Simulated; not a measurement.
# Simulated XPS, UPS and emission spectra of WC

Aim: the valence spectrum of WC from He I to hard X-rays, and which orbitals make each feature.

Program: an electronic-structure code. Level of theory: DFT, PBE, plane-wave PAW, default files, scalar-relativistic, in the first sound run; inputs show where later runs differ. Results are calculated unless marked as measured.

**1. Starting point**

Symmetry: P-6m2, No. 187, hexagonal system. Conventional cell: a = 2.907 Å, b = 2.907 Å, c = 2.837 Å, α = 90.00°, β = 90.00°, γ = 120.00°. Nearest to W lie 6 C at 2.20 Å. Nearest to C lie 6 W at 2.20 Å. Farther neighbours are not listed.

**2. Self-consistent run, DOS and bands**

The base run gives the projected DOS, from which the spectra are built. The DOS is taken on a denser mesh than the density.

The input, input.yaml:

```yaml
crystal:
  lattice:
    - [2.9065, 0.0, 0.0]
    - [-1.45325, 2.5171028361, 0.0]
    - [0.0, 0.0, 2.8366]
  atoms:
    - { symbol: W, position: [0.0, 0.0, 0.0] }
    - { symbol: C, position: [0.6666666667, 0.3333333333, 0.5] }
kpoints:
  mp_grid: { grid: [18, 18, 14] }
  band_path:
    path:
      - [[0.0, 0.0, 0.0], [0.5, 0.0, 0.0], [0.333333, 0.333333, 0.0], [0.0, 0.0, 0.0], [0.0, 0.0, 0.5], [0.5, 0.0, 0.5], [0.333333, 0.333333, 0.5], [0.0, 0.0, 0.5]]
      - [[0.5, 0.0, 0.5], [0.5, 0.0, 0.0]]
      - [[0.333333, 0.333333, 0.5], [0.333333, 0.333333, 0.0]]
    npoints: 10
scf:
  occupations: { method: fermi_dirac, width: 0.05 }
  n_extra_bands: 8
hamiltonian:
  xc: pbe
  pseudopotentials: { kind: paw }
output:
  forces: true
  stress: true
  dos:
    projected: true
    de: 0.05
    e_range: [-30, 12]
    nscf_kmesh: { grid: [24, 24, 22] }
  fatbands: true
  write_density: true
  write_potential: true
  elf: true
  volumetric_format: npy
```

The run is started by

```bash
$ dft run input.yaml --threads 2 --pin off --max-ram 4096MiB --backend cpu --events-out ev --progress --plain --runs-dir out
```

Numbers of over 12 decimals in the logs are rounded to 6 here.

The program printed:

```text
scf.n_extra_bands = 8 over 9 filled bands (N_el = 18.0): the run solves 17 bands
Engine: dft, aarch64-unknown-linux-gnu
Pseudopotentials: kind: paw
Pseudopotential: W, paw, valence charge 14, recommended cutoff 420 eV (normal), W.paw
Pseudopotential: C, paw, valence charge 4, recommended cutoff 420 eV (normal), C.paw
Functional definition: PBE
  parameter kappa = 0.804
  parameter beta = 0.066725
  exchange = pbe_x(kappa = kappa, mu = beta*pi^2/3)
  correlation = pbe_c(beta = beta)
Crystal: 2 atoms, lattice volume = 20.752 Å³
Basis set: ecut = 420 eV, 405 PW (Γ), exchange–correlation on 40×40×40 points (8 copies of the dense FFT grid, shifted against one another)
Bands: 17, of which v1, the nominal top of the filled ones, is band 9 counted from 1 (8 counted from 0)
Symmetry: 12 space group operations
Space group: P-6m2 (ITA 187), of the structure as read, at distance tolerance 2.7e-5 Å
k-points: 296 of 4536 (time reversal used)
Non-local potential: W, projectors of the file, l = 0: 3, l = 1: 2, l = 2: 2, l = 3: 1
Non-local potential: C, projectors of the file, l = 0: 2, l = 1: 2, l = 2: 1
PAW form: soft (Blöchl's): semilocal exchange-correlation on the pseudo side does not see the compensation charge
PAW one-centre angular grid: W, 590 points (default); XC on 64 Gauss nodes
PAW one-centre angular grid: C, 110 points (default); XC on 64 Gauss nodes
Initial density: superposition of atomic densities (neutral atoms: chi_scale 0, normalization atom), corrected by the library's trained network
Initial wavefunctions: pseudopotential atomic-orbital guess
Functional: x = pbe(κ = 0.804, μ = 0.219515), c = pbe(β = 0.066725)
SCF iter   1: F=—  HF=-10636.052672 eV  |F-HF|=—  |Δ(HF+E_count)|=         —  Δρ=7.23e-3  dr2=2.57e-3  ethr=1.77e-3  ⟨swp⟩=5.7  Hψ=25545  notcnv=0  defer=332
preconditioner: auto → none  [metal: Δε(μ)=0.056 eV  Ē_g=15.099 eV  σ=0.050 eV  W_gap=0.27  n_scr=8 (ndim 8)  ℏωp=25.8 eV  f_vac=0.000  D(μ)=0.26/eV (n_scr^D=0)  sad-step TF]
SCF iter   2: F=—  HF=-10636.054428 eV  |F-HF|=—  |Δ(HF+E_count)|=   1.76e-3  Δρ=4.14e-3  dr2=8.64e-4  ethr=1.43e-5  ⟨swp⟩=1.4  Hψ=7659  notcnv=0  defer=396
SCF iter   3: F=—  HF=-10636.055445 eV  |F-HF|=—  |Δ(HF+E_count)|=   1.02e-3  Δρ=2.29e-4  dr2=5.42e-6  ethr=4.80e-6  ⟨swp⟩=2.6  Hψ=6361  notcnv=0  defer=396
SCF iter   4: F=—  HF=-10636.055441 eV  |F-HF|=—  |Δ(HF+E_count)|=   3.62e-6  Δρ=6.11e-5  dr2=3.47e-7  ethr=3.01e-8  ⟨swp⟩=2.1  Hψ=6370  notcnv=0  defer=396
iter 5 did not close the SCF: its close was put off for the readings that it lacked (scf_convergence_deferred on its scf_iter line)
SCF iter   5: F=-10636.055441 eV  HF=-10636.055441 eV  |F-HF|=5.11e-9  |Δ(HF+E_count)|=   2.27e-7  Δρ=9.81e-6  dr2=7.09e-9  ethr=1.93e-9  ⟨swp⟩=2.3  Hψ=5674  notcnv=0  defer=396
SCF iter   6: F=-10636.055441 eV  HF=-10636.055441 eV  |F-HF|=1.64e-11  |Δ(HF+E_count)|=   7.13e-9  Δρ=6.24e-7  dr2=4.07e-11  ethr=3.94e-11  ⟨swp⟩=9.9  Hψ=29123  notcnv=0
SCF 1 converged in 6 iterations: F = -10636.055441 eV  dr2 = 4.07e-11
  greatest PAW one-centre occupation: 1.000 electrons in one spin orbital (limit 2), on the W atom at site 0 (counted from 0), in its partial waves of l = 0
NSCF: frozen V_eff on 93 k-points
NSCF: frozen V_eff on 732 k-points
SCF converged after 6 iterations
Free energy (F): -10636.055441 eV
Harris-Foulkes:  -10636.055441 eV  (|F-HF|=1.64e-11)
Internal energy: -10636.053167 eV  (E = F + TS)
E sigma→0 (E₀):  -10636.054304 eV
Entropy (-TS):   -0.002274 eV (-1.137 meV/atom)
Fermi energy:    20.582522 eV
--- Per-component energies (eV) ---
  E_band       = -58.448558
  E_kinetic    = 542.036762
  E_local      = -664.692560  (includes V_loc(G=0)·N_el)
  E_nonlocal   = 25.466232
  E_hartree    = 235.142419
  E_xc         = -316.592114
  E_vxc        = -300.494169  (∫ρ·V_xc dr)
  E_paw        = -8661.154201  (= ΣΔE_a)
  E_vpaw       = -131.049523  (= ΣTr[D̂ρ^β])
  E_aug_tail   = -0.000062  (compensation charges beyond the density's cutoff)
  E_ewald      = -1796.259643
  E_smearing   = -0.002274  (= −TS)
  E_closure    = -0.000000  (closes the sum)
  Σ components = -10636.055441   (vs F -10636.055441, Δ=0.00e0)
--- Forces (eV/Å), atoms counted from 1 ---
  atom   1  W      0.00000000     0.00000000     0.00000000
  atom   2  C      0.00000000    -0.00000000     0.00000000
  max |Σ_I F_I| component: 1.02e-16 eV/Å
--- Stress (GPa, compression-positive) ---
        5.670093       0.000000      -0.000000
        0.000000       5.670093      -0.000000
       -0.000000      -0.000000       5.388628
  P = ⅓ Tr σ = 5.5763 GPa (55.763 kbar)
--- Band table (eV; the first three rows and the last of 296) ---
  k-point 0: bands = [... 5 lower, 16.2730, 17.2464, 17.2464, 20.6708, 23.8193, 23.8193, 26.1988, 26.1988, ... 4 higher]
  k-point 1: bands = [... 5 lower, 16.2120, 17.3032, 17.3032, 20.6504, 23.3771, 23.3771, 26.4662, 26.4662, ... 4 higher]
  k-point 2: bands = [... 5 lower, 15.9496, 17.4679, 17.4679, 20.7342, 22.5042, 22.5042, 26.7766, 26.7766, ... 4 higher]
  k-point 295: bands = [... 5 lower, 13.3719, 15.1874, 18.9763, 19.9332, 24.9889, 26.9683, 28.1790, 29.7325, ... 4 higher]
```

Elapsed: 12 s, on 2 threads of Arm Neoverse V2, shared host; peak memory 0.4 GiB.

In the SCF lines HF is the Harris–Foulkes energy and dr2 the Hartree energy of the density residual, in eV; the loop may stop once dr2 is under the threshold and the program's other checks hold. Hψ counts applications of the Hamiltonian.

This step gave:

```yaml
free_energy: -10636.0554 eV
energy_at_zero_smearing: -10636.0543 eV
smearing_term_ts: 0.002274 eV
fermi_energy: 20.58 eV
symmetry_operations: 12
pressure: 5.576 GPa
zero_of_energy: Fermi level
share_of_occupied_states_in_no_projected_shell: 0.0081 of the occupied states in the window
dos_at_the_fermi_level: 0.2838 states/eV/cell
```

The electronic bands at the labelled points (eV, zero at the Fermi level; # counts the bands kept):

```tsv
point	#2	#3	#4	#5	#6	#7	#8	#9
Γ	-4.31	-3.34	-3.34	0.08	3.23	3.23	5.61	5.61
halfway	-5.52	-3.24	-2.32	-1.99	2.77	3.69	4.85	5.88
M	-7.03	-3.62	-3.57	-0.46	2.34	4.53	4.88	6.86
halfway	-6.85	-3.90	-3.53	-0.18	1.33	3.21	4.30	8.18
K	-6.56	-4.56	-3.46	0.62	0.97	2.05	3.21	9.19
halfway	-5.80	-3.08	-2.62	-1.87	2.27	3.25	4.91	6.68
Γ	-4.31	-3.34	-3.34	0.08	3.23	3.23	5.61	5.61
halfway	-5.62	-2.71	-2.71	0.63	0.63	0.94	5.95	5.95
A	-8.64	-2.02	-2.02	-0.59	-0.59	3.66	4.53	4.53
halfway	-7.05	-3.39	-3.12	-1.78	1.37	4.83	5.04	7.01
L	-6.46	-4.32	-4.18	0.29	4.43	5.30	6.64	9.18
halfway	-6.31	-5.92	-2.31	-0.42	4.90	5.96	6.39	9.70
H	-7.21	-5.40	-1.61	-0.65	4.40	6.38	7.59	9.15
halfway	-6.61	-4.58	-2.38	-2.04	2.25	4.99	5.09	7.72
A	-8.64	-2.02	-2.02	-0.59	-0.59	3.66	4.53	4.53
jump to L	-6.46	-4.32	-4.18	0.29	4.43	5.30	6.64	9.18
halfway	-7.20	-4.08	-2.97	-0.95	3.74	4.01	6.48	6.58
M	-7.03	-3.62	-3.57	-0.46	2.34	4.53	4.88	6.86
jump to H	-7.21	-5.40	-1.61	-0.65	4.40	6.38	7.59	9.15
halfway	-6.04	-4.71	-4.41	-0.80	2.98	5.35	5.53	8.03
K	-6.56	-4.56	-3.46	0.62	0.97	2.05	3.21	9.19
```

Of the projections kept (W s, W d, C s, C p, not projected), the largest for each band there; the rest of the weight can lie on other orbitals:

```tsv
point	#2	#3	#4	#5	#6	#7	#8	#9
Γ	W d 0.98	W d 0.65	W d 0.65	C p 0.96	W d 1.00	W d 1.00	C p 0.62	C p 0.62
M	C p 0.57	W d 0.56	W d 0.91	C p 0.90	W d 1.00	W d 0.93	W d 0.62	C p 0.52
K	C p 0.46	C p 0.60	W d 0.51	W d 0.99	W d 0.64	W d 0.61	W d 0.69	C p 0.50
Γ	W d 0.98	W d 0.65	W d 0.65	C p 0.96	W d 1.00	W d 1.00	C p 0.62	C p 0.62
A	C p 0.47	W d 0.57	W d 0.57	W d 1.00	W d 1.00	W d 0.67	C p 0.54	C p 0.54
L	W d 0.55	W d 0.57	C p 0.72	C p 0.48	W d 1.00	W d 0.99	W d 0.39	C p 0.56
```

The electronic bands as a text plot (rows in eV, shown from -8.0 to 4.5 only):

```
    4.3 | **  ***    *   **       **    *   *     ******   *  *
    3.7 |   **   ** *   *         **   *            * ***   *  *
    3.2 |**        *   *  ***   **                       *   *  *
    2.7 |  ***    *   * **            *                   *   **
    2.2 |     ***  *** *                        *              **
    1.7 |        *    *      * *                                *
    1.1 |         *  *        *      *           *
    0.6 |          **         *     *             *
    0.1 |*        *  *     *** *        **         * **         *
   -0.4 | *    ***              ****   *  ***       *  *  **   *
   -1.0 |    **       *   *       **  *      **    *     *  ***
   -1.5 |                *          *       ** *  *     *
   -2.0 |  **          **       **** *     *  **** **      *
   -2.5 |  **          ***     *   **     *     ****    **
   -3.0 |** **        *** *  **     **            *       * *
   -3.6 |***  *********  ****        **  *       *    **     * **
   -4.1 |**       *  *    ***         ***            ******
   -4.6 |          **    *   *                  *             ***
   -5.1 |  *            *     *          *                 ****
   -5.7 |   *          *                   *****              *
   -6.2 |    *                 *         **    *             * *
   -6.7 |     ** ******               ***  *  * *    **     *   *
   -7.2 |       *                    *      **   *     *****
   -7.7 |                       *   *             *
         Γ     M   K       Γ     A      L   H      A|L   M|H    K
```

The DOS has structure finer than the step of the table below, so its rows give means over 1 eV, whole bins alone (the curve runs from -15.9 to 12.0 eV). Peaks (eV: height): total -11.1: 3.00, -6.5: 1.96, -2.6: 2.04, -1.5: 2.21; W 5d -11.1: 1.09, -1.5: 1.63, 4.1: 1.24, 4.9: 1.14; C 2p -6.5: 0.889, -4.0: 0.791, -2.6: 0.955, 5.9: 0.460; C 2s -11.1: 1.67, 6.3: 0.283; W 6s -11.1: 0.117, -6.5: 0.132, 11.2: 0.653.

* holds the states left over by the projection beside any projected weight of its own. Table of DOS by E, zero at the Fermi level; means over each step; values in states/eV/cell:

```tsv
E (eV)	total	W 5d	C 2p	C 2s	W 6s	W 6p*
-15	1.1e-4	0	0	4.0e-5	6.6e-5	0
-14	0.0736	9.9e-4	0.00176	0.0293	0.0406	7.9e-4
-13	0.185	0.00880	0.00981	0.0834	0.0787	0.00418
-12	0.379	0.0498	0.0235	0.198	0.0959	0.0115
-11	1.34	0.429	0.0324	0.778	0.0679	0.0319
-10	0.0225	0.00588	1.5e-4	0.0153	2.8e-4	8.8e-4
-9	8.5e-4	2.2e-4	4.0e-4	1.8e-5	2.1e-4	3.5e-6
-8	0.0431	0.0114	0.0202	0.00229	0.00858	6.1e-4
-7	0.755	0.304	0.352	0.0264	0.0599	0.0121
-6	1.03	0.467	0.461	0.0296	0.0526	0.0180
-5	0.733	0.346	0.336	0.0185	0.0191	0.0129
-4	1.34	0.667	0.592	0.0254	0.0305	0.0254
-3	1.75	0.857	0.811	0.0216	0.0270	0.0356
-2	0.911	0.525	0.338	0.00896	0.0205	0.0193
-1	1.24	0.871	0.281	0.0162	0.0316	0.0415
0	0.304	0.216	0.0678	0.00286	0.00531	0.0119
1	0.318	0.294	0.0147	0.00200	0.00311	0.00401
2	0.715	0.613	0.0689	0.0125	0.00738	0.0135
3	0.769	0.556	0.153	0.0276	0.0112	0.0212
4	1.54	1.05	0.331	0.0910	0.0304	0.0454
5	1.30	0.882	0.274	0.0903	0.0190	0.0395
6	1.49	0.770	0.422	0.222	0.0230	0.0567
7	0.910	0.418	0.351	0.0592	0.0396	0.0420
8	0.630	0.255	0.273	0.0340	0.0366	0.0310
9	0.407	0.119	0.160	0.0307	0.0694	0.0275
10	0.478	0.0369	0.0754	0.0460	0.228	0.0917
11	0.910	0.0526	0.121	0.0404	0.439	0.256
```

This run's widths, added to any smearing of the DOS itself: Gaussian 0.45 eV, Lorentzian 0.05 eV plus 0.08 an eV of depth. Table of intensity by binding energy, zero at the Fermi level; values in % of the maximum within 13 eV:

```tsv
binding energy (eV)	21.2 eV	60 eV	100 eV	1486.7 eV	5950 eV
-1	1.59	1.68	1.70	1.46	1.46
0	15.7	15.7	14.3	15.1	15.1
1	85.7	84.7	74.8	86.2	86.2
2	51.8	52.4	50.4	44.9	44.8
3	97.3	99.6	99.6	78.2	77.8
4	77.6	79.8	80.3	63.3	63.1
5	46.2	48.0	49.2	37.4	37.3
6	51.9	54.2	56.6	41.9	42.3
7	35.9	38.2	41.3	28.5	29.1
8	7.14	8.45	10.3	6.21	6.33
9	3.61	5.69	8.72	4.24	4.06
10	6.45	13.2	23.6	9.79	8.83
11	20.9	48.3	88.0	36.2	32.5
12	-	21.9	42.5	15.6	15.1
13	-	8.91	18.4	6.24	6.82
14	-	4.02	8.38	2.89	3.36
15	-	1.80	3.48	1.31	1.42
```

Maxima picked by a test of local sharpness, so broad peaks and shoulders can be missing; peaks within 0.45 eV of a curve's cut are left out. Valence peaks, by row:

```tsv
photon energy (eV)	binding energy (eV)	height (% of the maximum within 13 eV)	main shell	its share (%)
21.2	6.4	60.43	W 5d	65.62
21.2	2.9	97.69	W 5d	67.6
21.2	1.4	100	W 5d	84.87
60	11.1	49.03	C 2s	54.28
60	6.4	63.31	W 5d	59.6
60	2.9	100	W 5d	62.74
60	1.4	98.82	W 5d	81.59
100	11.1	89.39	C 2s	79.56
100	6.4	66.4	C 2p	47.58
100	2.9	100	C 2p	48.56
100	1.4	87.6	W 5d	69.99
1487	11.1	36.72	W 5d	69.33
1487	6.4	48.39	W 5d	95.19
1487	2.95	78.29	W 5d	97.91
1487	1.4	100	W 5d	98.44
5950	11.1	33.02	W 5d	76.29
5950	6.4	49.2	W 5d	92.64
5950	2.95	77.82	W 5d	97.47
5950	1.4	100	W 5d	97.41
```

The intensity has structure finer than the step of the table below, so its rows give means over 1 eV, whole bins alone (the curve runs from -15.9 to 1.38 eV). Peaks (eV: height): W L-beta5 -2.8: 100.0; C K -6.4: 66.2, -2.7: 99.8; C K, E along x -6.4: 59.2, -2.7: 127; C K, E along y -6.4: 59.2, -2.7: 127; C K, E along z -6.4: 80.2, -4.1: 89.0, -1.4: 48.4.

Shapes are the site's partial DOS without matrix elements, which overweights lines from ligand s bands. Intensity against emission energy less the core level's binding energy, zero at the Fermi level; means over each step; values in % of the unpolarised maximum:

```tsv
emission energy less the core level's binding energy (eV)	W L-beta5	C K	C K, E along x	C K, E along y	C K, E along z
-15	12.5	0.471	0.456	0.456	0.501
-14	16.1	0.859	0.845	0.845	0.889
-13	20.8	1.75	1.75	1.75	1.77
-12	26.2	3.13	3.13	3.13	3.12
-11	31.0	3.58	3.60	3.60	3.55
-10	34.8	2.14	2.00	2.00	2.43
-9	40.0	2.99	2.45	2.45	4.07
-8	48.7	8.54	6.28	6.28	13.1
-7	60.8	40.3	36.8	36.8	47.3
-6	73.7	54.2	47.0	47.0	68.5
-5	85.6	48.4	43.2	43.2	58.9
-4	95.1	74.3	71.3	71.3	80.4
-3	99.6	94.5	114	114	56.5
-2	96.6	51.4	60.7	60.7	32.7
-1	85.0	38.6	35.4	35.4	44.9
0	66.5	10.5	6.98	6.98	17.3
```

Valence density in the ac plane at fractional y = 0.000, with atoms of W within 0.2 Å of it. It is the smooth field of the valence electrons, not physical close to the nuclei.

Values in e/Å³, 15 rows by 15 columns:
```
4.5 5.1 5.2 3.7 1.7 0.7 0.4 0.3 0.3 0.4 0.7 1.7 3.7 5.2 5.1
5.4 5.3 4.4 2.7 1.3 0.6 0.4 0.4 0.4 0.4 0.6 1.3 2.7 4.4 5.3
4.2 3.8 2.8 1.6 0.8 0.5 0.4 0.4 0.4 0.4 0.5 0.8 1.6 2.8 3.8
2.1 1.9 1.3 0.8 0.5 0.4 0.4 0.4 0.4 0.4 0.4 0.5 0.8 1.3 1.9
0.9 0.8 0.6 0.5 0.4 0.4 0.4 0.5 0.5 0.4 0.4 0.4 0.5 0.6 0.8
0.5 0.5 0.4 0.4 0.4 0.5 0.5 0.5 0.5 0.5 0.5 0.4 0.4 0.4 0.5
0.4 0.4 0.4 0.4 0.4 0.5 0.5 0.5 0.5 0.5 0.5 0.4 0.4 0.4 0.4
0.4 0.4 0.4 0.4 0.4 0.5 0.5 0.5 0.5 0.5 0.5 0.4 0.4 0.4 0.4
0.5 0.5 0.4 0.4 0.4 0.5 0.5 0.5 0.5 0.5 0.5 0.4 0.4 0.4 0.5
0.9 0.8 0.6 0.5 0.4 0.4 0.4 0.5 0.5 0.4 0.4 0.4 0.5 0.6 0.8
2.1 1.9 1.3 0.8 0.5 0.4 0.4 0.4 0.4 0.4 0.4 0.5 0.8 1.3 1.9
4.2 3.8 2.8 1.6 0.8 0.5 0.4 0.4 0.4 0.4 0.5 0.8 1.6 2.8 3.8
5.4 5.3 4.4 2.7 1.3 0.6 0.4 0.4 0.4 0.4 0.6 1.3 2.7 4.4 5.3
4.5 5.1 5.2 3.7 1.7 0.7 0.4 0.3 0.3 0.4 0.7 1.7 3.7 5.2 5.1
3.5 4.5 5.4 4.0 1.9 0.8 0.4 0.3 0.3 0.4 0.8 1.9 4.0 5.4 4.5
```
Columns run along a (2.9 Å), rows up along c (2.8 Å). Atoms in or near the plane, at fractional coordinates: W at (0.00, 0.00).

Electrostatic potential energy in the ac plane at fractional y = 0.000, with atoms of W within 0.2 Å of it. With pseudopotentials it is smooth inside the atoms' cores, unlike the true potential.

Ten even steps from '0' (-51 eV) to '9' (20 eV):
```
001257999975210
012368999986321
223578999987532
456789999998765
778899999999887
999999999999999
999999999999999
999999999999999
999999999999999
778899999999887
456789999998765
223578999987532
012368999986321
001257999975210
000247999974200
```
Columns run along a (2.9 Å; values clipped at the 3rd and 97th percentile), rows up along c (2.8 Å). Atoms in or near the plane, at fractional coordinates: W at (0.00, 0.00).

ELF in the ac plane at fractional y = 0.000, with atoms of W within 0.2 Å of it. It is the smooth field of the valence electrons, not physical close to the nuclei.

Values, 15 rows by 15 columns:
```
0.11 0.30 0.63 0.72 0.52 0.26 0.23 0.33 0.33 0.23 0.25 0.52 0.72 0.63 0.30
0.55 0.63 0.71 0.65 0.39 0.21 0.25 0.35 0.35 0.25 0.21 0.39 0.65 0.71 0.63
0.75 0.73 0.66 0.46 0.24 0.20 0.31 0.42 0.42 0.31 0.20 0.24 0.46 0.66 0.73
0.60 0.56 0.42 0.25 0.19 0.28 0.43 0.51 0.51 0.43 0.28 0.19 0.25 0.41 0.56
0.31 0.27 0.21 0.20 0.28 0.43 0.55 0.60 0.60 0.55 0.43 0.28 0.20 0.21 0.27
0.22 0.22 0.24 0.31 0.44 0.56 0.62 0.64 0.64 0.62 0.56 0.43 0.31 0.24 0.22
0.30 0.31 0.34 0.42 0.53 0.61 0.65 0.65 0.65 0.65 0.61 0.53 0.42 0.34 0.31
0.30 0.31 0.34 0.42 0.53 0.61 0.65 0.65 0.65 0.65 0.61 0.53 0.42 0.34 0.31
0.22 0.22 0.24 0.31 0.44 0.56 0.62 0.64 0.64 0.62 0.56 0.43 0.31 0.24 0.22
0.31 0.27 0.21 0.20 0.28 0.43 0.55 0.60 0.60 0.55 0.43 0.28 0.20 0.21 0.27
0.60 0.56 0.42 0.25 0.19 0.28 0.43 0.51 0.51 0.43 0.28 0.19 0.25 0.41 0.56
0.75 0.73 0.66 0.46 0.24 0.20 0.31 0.42 0.42 0.31 0.20 0.24 0.46 0.66 0.73
0.55 0.63 0.71 0.65 0.39 0.21 0.25 0.35 0.35 0.25 0.21 0.39 0.65 0.71 0.63
0.11 0.30 0.63 0.72 0.52 0.26 0.23 0.33 0.33 0.23 0.25 0.52 0.72 0.63 0.30
0.00 0.13 0.55 0.73 0.57 0.28 0.23 0.32 0.32 0.23 0.28 0.57 0.73 0.56 0.13
```
Columns run along a (2.9 Å), rows up along c (2.8 Å). Atoms in or near the plane, at fractional coordinates: W at (0.00, 0.00).

Recipe: projected DOS times atomic cross section and asymmetry factor (linear light, 54.7° from the polarisation), occupied states only, Fermi edge at 20 K, a Lorentzian width of 0.05 eV growing by 0.08 eV per eV of binding energy, and a resolution of 0.45 eV. Curves are cut 10 eV under the photon energy, above any shell that the free atom's threshold puts out of reach, or at the lower edge of the window: 11.2 eV at 21.2 eV, 15.9 eV at 60 eV, 15.9 eV at 100 eV, 15.9 eV at 1486.7 eV and 15.9 eV at 5950 eV. A star in tables and legends marks shells that hold the states left over by the projection (0.8 % of the filled ones), a stand-in for orbitals that the files don't project on. Matrix elements of the solid and inelastic losses aren't modelled, nor non-dipole terms, which matter above 3 keV.

Share of each shell in the spectrum's area (%), by photon energy:

```tsv
shell	21.2 eV	60 eV	100 eV	1486.7 eV	5950 eV
W 6s	0.0	0.2	0.6	1.8	4.8
W 5d	72.5	62.0	41.3	92.2	91.9
C 2s	1.3	11.5	26.8	5.3	2.6
C 2p	26.0	26.3	31.2	0.4	0.1
```

Cross sections used, in Mb an electron:

```tsv
shell	21.2 eV	60 eV	100 eV	1486.7 eV	5950 eV
W 6s	0.033	0.014	0.0091	2.4e-4	2.2e-5
W 5d	5.5	0.55	0.074	0.0015	4.8e-5
C 2s	0.58	0.38	0.18	3.1e-4	5.1e-6
C 2p	2.7	0.33	0.079	9.8e-6	4.0e-8
```

At this lattice the functional leaves a pressure of 5.6 GPa, which widens the bands against the functional's own equilibrium. At the Fermi level the DOS is 0.28 states/eV a cell, and on the broadened curves W 5d holds 69 % of the total there.

(Continued in part 2 of 4.)

[Logs are printed without paths, hosts, clocks, repeated set-up lines and the standing remarks that a program may print on its own settings, such as how far it seeks lower states.]

[Hosts, paths, dates, database ids (printed as entryN), source tags and the programs' standing remarks are cut or masked in the printed files.]

[Maps of the electrostatic potential energy from the program leave out the sawtooth potential of an applied field or a dipole correction, so their vacuum need not be flat; work functions include it.]

[Peak lists hold at most the 14 tallest peaks of each spectrum; further lines can be left out.]
